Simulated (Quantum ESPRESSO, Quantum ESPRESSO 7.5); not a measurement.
## HfN(001), 4 layers against a metal electrode, stepped through the charge of the slab

What law, if any, do the results for HfN(001), 4 layers against a metal electrode follow against the charge of the slab?

Main program and level: Quantum ESPRESSO 7.5; plane-wave DFT, PBE, GBRV ultrasoft pseudopotentials.

### 1. Starting point

It takes space group Fm-3m (No. 225, cubic). The conventional cell has a = 4.540 Å, b = 4.540 Å, c = 4.540 Å, α = 90.00°, β = 90.00°, γ = 90.00°. Nearest to Hf lie 6 N at 2.27 Å. Nearest to N lie 6 Hf at 2.27 Å. Farther neighbours and most contacts between anions are not listed.

As a file:

```cif
data_structure
_symmetry_space_group_name_H-M 'Fm-3m'
_symmetry_Int_Tables_number 225
_cell_length_a 4.5400
_cell_length_b 4.5400
_cell_length_c 4.5400
_cell_angle_alpha 90.000
_cell_angle_beta 90.000
_cell_angle_gamma 90.000
_cell_volume 93.58
loop_
_atom_site_label
_atom_site_type_symbol
_atom_site_symmetry_multiplicity
_atom_site_Wyckoff_symbol
_atom_site_fract_x
_atom_site_fract_y
_atom_site_fract_z
_atom_site_occupancy
Hf1 Hf 4 a 0.00000 0.00000 0.00000 1
N1 N 4 b 0.00000 0.50000 0.00000 1
```

Set-up: The slab is relaxed neutral, then held. ESM with bc3: vacuum below and a metal electrode about 6 Å above the top atoms. Cold smearing of 0.02 Ry. Charges are set per cell from the starting area. The slabs take the lattice constants of the bulk relaxed by the same program.

Members 2, 3, 4.5, 6, 7 and 8 took the same steps and show in the table alone.

### 2. Variable-cell relaxation of the reference

The bulk crystal is relaxed in cell and atoms; the members are built on its lattice constants.

Contents of ref.vc.in:

```
&control
  prefix = 'ref.vc'
  outdir = './out'
  pseudo_dir = './pseudo'
  nstep = 40
  forc_conv_thr = 0.0003
  calculation = 'vc-relax'
/
&system
  ibrav = 0
  nat = 4
  ntyp = 2
  ecutwfc = 50
  ecutrho = 250
  occupations = 'smearing'
  smearing = 'mv'
  degauss = 0.02
/
&electrons
  conv_thr = 1e-09
  mixing_beta = 0.4
  electron_maxstep = 120
/
&ions
/
&cell
  press_conv_thr = 0.3
/
ATOMIC_SPECIES
  Hf  178.4900  hf_pbe_v1.uspp.F.UPF
  N   14.0070  n_pbe_v1.2.uspp.F.UPF
CELL_PARAMETERS angstrom
  3.21026478658693 0.00000000000000 0.00000000000000
  0.00000000000000 3.21026478658693 0.00000000000000
  0.00000000000000 0.00000000000000 4.54000000000000
ATOMIC_POSITIONS crystal
  Hf  0.000000000000 0.000000000000 0.000000000000
  N   0.500000000000 0.500000000000 0.000000000000
  Hf  0.500000000000 0.500000000000 0.500000000000
  N   0.000000000000 0.000000000000 0.500000000000
K_POINTS automatic
  13 13 9 0 0 0
```

The run is started by

```console
> OMP_NUM_THREADS=1 mpirun -n 4 pw.x -nk 4 -in ref.vc.in > ref.vc.out
```

The program printed:

```text
Program PWSCF v.7.5 starts
[citation notice left out]

     Parallel version (MPI & OpenMP), running on       4 processor cores
     Number of MPI processes:                 4
     Threads/MPI process:                     1

     MPI processes distributed on     1 nodes
[...]
Current dimensions of program PWSCF are:
     Max number of different atomic species (ntypx) = 10
     Max number of k-points (npk) =  40000
     Max angular momentum in pseudopotentials (lmaxx) =  4
     Found identity + ( -0.5000 -0.5000 -0.5000) symmetry
     This is a supercell, fractional translations are disabled
     Message from routine setup:
     using ibrav=0 with symmetry is DISCOURAGED, use correct ibrav instead

     K-points division:     npool     =       4
     Subspace diagonalization in iterative solution of the eigenvalue problem:
     a serial algorithm will be used

     G-vector sticks info
     --------------------
     sticks:   dense  smooth     PW     G-vecs:    dense   smooth      PW
     Sum         741     593    177                21063    15119    2541

     Using Slab Decomposition

     bravais-lattice index     =            0
     lattice parameter (alat)  =       6.0665  a.u.
     unit-cell volume          =     315.7433 (a.u.)^3
     number of atoms/cell      =            4
     number of atomic types    =            2
     number of electrons       =        34.00
     number of Kohn-Sham states=           21
     kinetic-energy cutoff     =      50.0000  Ry
     charge density cutoff     =     250.0000  Ry
     scf convergence threshold =      1.0E-09
     mixing beta               =       0.4000
     number of iterations used =            8  plain     mixing
     energy convergence thresh.=      1.0E-04
     force convergence thresh. =      3.0E-04
     press convergence thresh. =      3.0E-01
     Exchange-correlation= SLA  PW   PBE  PBE
                           (   1   4   3   4   0   0   0)
     nstep                     =           40

     celldm(1)=   6.066521  celldm(2)=   0.000000  celldm(3)=   0.000000
     celldm(4)=   0.000000  celldm(5)=   0.000000  celldm(6)=   0.000000

     crystal axes: (cart. coord. in units of alat)
               a(1) = (   1.000000   0.000000   0.000000 )
               a(2) = (   0.000000   1.000000   0.000000 )
               a(3) = (   0.000000   0.000000   1.414214 )

     reciprocal axes: (cart. coord. in units 2 pi/alat)
               b(1) = (  1.000000  0.000000  0.000000 )
               b(2) = (  0.000000  1.000000  0.000000 )
               b(3) = (  0.000000  0.000000  0.707107 )

     PseudoPot. # 1 for Hf read from file:
     ./pseudo/hf_pbe_v1.uspp.F.UPF
     Pseudo is Ultrasoft + core correction, Zval = 12.0
     Generated by new atomic code, or converted to UPF format
     Using radial grid of  921 points,  8 beta functions with:
                l(1) =   0
                l(2) =   0
                l(3) =   0
                l(4) =   1
                l(5) =   1
                l(6) =   2
                l(7) =   2
                l(8) =   3
     Q(r) pseudized with  6 coefficients,  rinner =    1.200   1.200   1.200
                                                       1.200   1.200   1.200
                                                       1.200

     PseudoPot. # 2 for N  read from file:
     ./pseudo/n_pbe_v1.2.uspp.F.UPF
     Pseudo is Ultrasoft + core correction, Zval =  5.0
     Generated by new atomic code, or converted to UPF format
     Using radial grid of  729 points,  4 beta functions with:
                l(1) =   0
                l(2) =   0
                l(3) =   1
                l(4) =   1
     Q(r) pseudized with  8 coefficients,  rinner =    0.900   0.900   0.900

     atomic species   valence    mass     pseudopotential
     Hf               12.00   178.49000     Hf( 1.00)
     N                 5.00    14.00700     N ( 1.00)

     16 Sym. Ops., with inversion, found

   Cartesian axes

     site n.     atom                  positions (alat units)
         1        Hf     tau(   1) = (   0.0000000   0.0000000   0.0000000  )
         2        N      tau(   2) = (   0.5000000   0.5000000   0.0000000  )
         3        Hf     tau(   3) = (   0.5000000   0.5000000   0.7071068  )
         4        N      tau(   4) = (   0.0000000   0.0000000   0.7071068  )

     number of k points=   140  Marzari-Vanderbilt smearing, width (Ry)=  0.0200

     Number of k-points >= 100: set verbosity='high' to print them.

     Dense  grid:    21063 G-vectors     FFT dimensions: (  32,  32,  45)

     Smooth grid:    15119 G-vectors     FFT dimensions: (  27,  27,  40)

     Estimated max dynamical RAM per process >      81.07 MB

     Estimated total dynamical RAM >     308.84 MB

     Check: negative core charge=   -0.000001

     Initial potential from superposition of free atoms

     starting charge      30.0000, renormalised to      34.0000

     negative rho (up, down):  2.392E-01 0.000E+00
     Starting wfcs are   34 randomized atomic wfcs

     total cpu time spent up to now is        1.9 secs

     per-process dynamical memory:    55.3 Mb

     Self-consistent Calculation

     iteration #  1     ecut=    50.00 Ry     beta= 0.40
     Davidson diagonalization with overlap
     ethr =  1.00E-02,  avg # of iterations =  2.0

     negative rho (up, down):  2.240E-01 0.000E+00

     total cpu time spent up to now is        3.2 secs

     total energy              =    -358.38820345 Ry
     estimated scf accuracy    <       3.13957081 Ry

     iteration #  2     ecut=    50.00 Ry     beta= 0.40
[...]
negative rho (up, down):  2.206E-01 0.000E+00

[...]
total energy              =    -358.70501370 Ry
     estimated scf accuracy    <       0.49965393 Ry

     iteration #  3     ecut=    50.00 Ry     beta= 0.40
[...]
negative rho (up, down):  2.205E-01 0.000E+00

[...]
total energy              =    -358.70300600 Ry
     estimated scf accuracy    <       0.07541234 Ry

     iteration #  4     ecut=    50.00 Ry     beta= 0.40
[...]
negative rho (up, down):  2.228E-01 0.000E+00

[...]
total energy              =    -358.71665251 Ry
     estimated scf accuracy    <       0.00149856 Ry

     iteration #  5     ecut=    50.00 Ry     beta= 0.40
[...]
negative rho (up, down):  2.231E-01 0.000E+00

[...]
total energy              =    -358.71716458 Ry
     estimated scf accuracy    <       0.00086632 Ry

[...]
Gradient error          =      0.0E+00 Ry/Bohr
     Cell gradient error     =      1.3E-01 kbar

     bfgs converged in   3 scf cycles and   2 bfgs steps
     (criteria: energy <  1.0E-04 Ry, force <  3.0E-04 Ry/Bohr, cell <  3.0E-01 kbar)

     End of BFGS Geometry Optimization

     Final enthalpy           =    -358.7172943049 Ry

     File ./out/ref.vc.bfgs deleted, as requested
Begin final coordinates
     new unit-cell volume =    316.45361 a.u.^3 (    46.89359 Ang^3 )
     density =     13.63294 g/cm^3

CELL_PARAMETERS (angstrom)
   3.211530194   0.000000000   0.000000000
   0.000000000   3.211530194   0.000000000
   0.000000000   0.000000000   4.546628121

ATOMIC_POSITIONS (crystal)
Hf               0.0000000000        0.0000000000        0.0000000000
N                0.5000000000        0.5000000000        0.0000000000
Hf               0.5000000000        0.5000000000        0.5000000000
N                0.0000000000        0.0000000000        0.5000000000
End final coordinates

[...]
Final scf calculation at the relaxed structure.
     The G-vectors are recalculated for the final unit cell
     Results may differ from those at the preceding step.

     G-vector sticks info
     --------------------
     sticks:   dense  smooth     PW     G-vecs:    dense   smooth      PW
     Sum         741     593    177                21111    15159    2541

     Using Slab Decomposition

     bravais-lattice index     =            0
     lattice parameter (alat)  =       6.0665  a.u.
     unit-cell volume          =     316.4536 (a.u.)^3
     number of atoms/cell      =            4
     number of atomic types    =            2
     number of electrons       =        34.00
     number of Kohn-Sham states=           21
     kinetic-energy cutoff     =      50.0000  Ry
     charge density cutoff     =     250.0000  Ry
     scf convergence threshold =      1.0E-11
     mixing beta               =       0.4000
     number of iterations used =            8  plain     mixing
     press convergence thresh. =      3.0E-01
     Exchange-correlation= SLA  PW   PBE  PBE
                           (   1   4   3   4   0   0   0)

     celldm(1)=   6.066521  celldm(2)=   0.000000  celldm(3)=   0.000000
     celldm(4)=   0.000000  celldm(5)=   0.000000  celldm(6)=   0.000000

     crystal axes: (cart. coord. in units of alat)
               a(1) = (   1.000394   0.000000   0.000000 )
               a(2) = (   0.000000   1.000394   0.000000 )
               a(3) = (   0.000000   0.000000   1.416278 )

     reciprocal axes: (cart. coord. in units 2 pi/alat)
               b(1) = (  0.999606  0.000000  0.000000 )
               b(2) = (  0.000000  0.999606  0.000000 )
               b(3) = (  0.000000  0.000000  0.706076 )

     PseudoPot. # 1 for Hf read from file:
     ./pseudo/hf_pbe_v1.uspp.F.UPF
     Pseudo is Ultrasoft + core correction, Zval = 12.0
     Generated by new atomic code, or converted to UPF format
     Using radial grid of  921 points,  8 beta functions with:
                l(1) =   0
                l(2) =   0
                l(3) =   0
                l(4) =   1
                l(5) =   1
                l(6) =   2
                l(7) =   2
                l(8) =   3
     Q(r) pseudized with  6 coefficients,  rinner =    1.200   1.200   1.200
                                                       1.200   1.200   1.200
                                                       1.200

     PseudoPot. # 2 for N  read from file:
     ./pseudo/n_pbe_v1.2.uspp.F.UPF
     Pseudo is Ultrasoft + core correction, Zval =  5.0
     Generated by new atomic code, or converted to UPF format
     Using radial grid of  729 points,  4 beta functions with:
                l(1) =   0
                l(2) =   0
                l(3) =   1
                l(4) =   1
     Q(r) pseudized with  8 coefficients,  rinner =    0.900   0.900   0.900

     atomic species   valence    mass     pseudopotential
     Hf               12.00   178.49000     Hf( 1.00)
     N                 5.00    14.00700     N ( 1.00)

     16 Sym. Ops., with inversion, found

   Cartesian axes

     site n.     atom                  positions (alat units)
         1        Hf     tau(   1) = (   0.0000000   0.0000000   0.0000000  )
         2        N      tau(   2) = (   0.5001971   0.5001971   0.0000000  )
         3        Hf     tau(   3) = (   0.5001971   0.5001971   0.7081391  )
         4        N      tau(   4) = (   0.0000000   0.0000000   0.7081391  )

     number of k points=   140  Marzari-Vanderbilt smearing, width (Ry)=  0.0200

     Number of k-points >= 100: set verbosity='high' to print them.

     Dense  grid:    21111 G-vectors     FFT dimensions: (  32,  32,  45)

     Smooth grid:    15159 G-vectors     FFT dimensions: (  27,  27,  40)

     Estimated max dynamical RAM per process >      81.53 MB

     Estimated total dynamical RAM >     310.67 MB

     Check: negative core charge=   -0.000001

     Initial potential from superposition of free atoms

     starting charge      30.0000, renormalised to      34.0000

     negative rho (up, down):  2.391E-01 0.000E+00
     Starting wfcs are   34 randomized atomic wfcs

     total cpu time spent up to now is       47.8 secs

     per-process dynamical memory:    55.4 Mb

     Self-consistent Calculation

     iteration #  1     ecut=    50.00 Ry     beta= 0.40
     Davidson diagonalization with overlap
     c_bands:  1 eigenvalues not converged
     c_bands:  3 eigenvalues not converged
     c_bands:  1 eigenvalues not converged
     c_bands:  1 eigenvalues not converged
     ethr =  1.00E-06,  avg # of iterations = 14.2

     negative rho (up, down):  2.237E-01 0.000E+00

     total cpu time spent up to now is       51.6 secs

     total energy              =    -358.36015342 Ry
     estimated scf accuracy    <       3.19978866 Ry

[...]
iteration # 17     ecut=    50.00 Ry     beta= 0.40
[...]
negative rho (up, down):  2.231E-01 0.000E+00

[...]
End of self-consistent calculation

     Number of k-points >= 100: set verbosity='high' to print the bands.

     the Fermi energy is    18.5910 ev

!    total energy              =    -358.71729037 Ry
     estimated scf accuracy    <          5.7E-13 Ry
     smearing contrib. (-TS)   =      -0.00030936 Ry
     internal energy E=F+TS    =    -358.71698100 Ry

     The total energy is F=E-TS. E is the sum of the following terms:
     one-electron contribution =     -12.05317469 Ry
     hartree contribution      =      26.92423003 Ry
     xc contribution           =    -162.63251957 Ry
     ewald contribution        =    -210.95551678 Ry

     convergence has been achieved in  17 iterations

     negative rho (up, down):  2.231E-01 0.000E+00

     Forces acting on atoms (cartesian axes, Ry/au):

     atom    1 type  1   force =     0.00000000    0.00000000    0.00000000
     atom    2 type  2   force =     0.00000000    0.00000000    0.00000000
     atom    3 type  1   force =     0.00000000    0.00000000    0.00000000
     atom    4 type  2   force =     0.00000000    0.00000000    0.00000000

     Total force =     0.000000     Total SCF correction =     0.000000

     Computing stress (Cartesian axis) and pressure

     negative rho (up, down):  2.231E-01 0.000E+00
          total   stress  (Ry/bohr**3)                   (kbar)     P=       -0.06
  -0.00000089   0.00000000   0.00000000           -0.13        0.00        0.00
   0.00000000  -0.00000089   0.00000000            0.00       -0.13        0.00
   0.00000000   0.00000000   0.00000050            0.00        0.00        0.07

[...]
=------------------------------------------------------------------------------=
   JOB DONE.
=------------------------------------------------------------------------------=
```

Run time: 78 s. Hardware: 4 MPI ranks of Intel Xeon Platinum 8375C at 2.90GHz (Ice Lake), shared host; peak memory 0.51 GiB; 5.2 min of CPU time.

Step by step:

```tsv
step	energy less that of the first step (eV)	largest force (eV/Å)	volume (Å³)
1	0.0000	0.0000	46.79
2	-0.0002	0.0000	46.93
3	-0.0003	0.0000	46.89
4	-0.0002	0.0000	46.89
```

```tsv
cell as run	before	after	change
a (Å)	3.210	3.212	+0.0 %
b (Å)	3.210	3.212	+0.0 %
c (Å)	4.540	4.547	+0.1 %
volume (Å³/atom)	11.70	11.72	+0.2 %
```

The relaxed structure:

```xyz
4
Lattice="3.2115 0.0000 0.0000 0.0000 3.2115 0.0000 0.0000 0.0000 4.5466" Properties=species:S:1:pos:R:3 pbc="T T T"
Hf    0.0000    0.0000    0.0000
N     1.6058    1.6058    0.0000
Hf    1.6058    1.6058    2.2733
N     0.0000    0.0000    2.2733
```

 The last row is no step: it is a fresh SCF in the final cell with a new plane-wave basis, +0 meV from the row before.

This step gave:

```
free energy  : -4880.5974 eV
Fermi energy : 18.59 eV
```

(Continued in part 2 of 4.)

[Logs are printed without paths, hosts, clocks, repeated set-up lines and the standing remarks that a program may print on its own settings, such as how far it seeks lower states.]

[Hosts, paths, dates, database ids (printed as entryN), source tags and the programs' standing remarks are cut or masked in the printed files.]

[Maps of the electrostatic potential energy from the unnamed code leave out the sawtooth potential of an applied field or a dipole correction, so their vacuum need not be flat; planar profiles and work functions include it.]
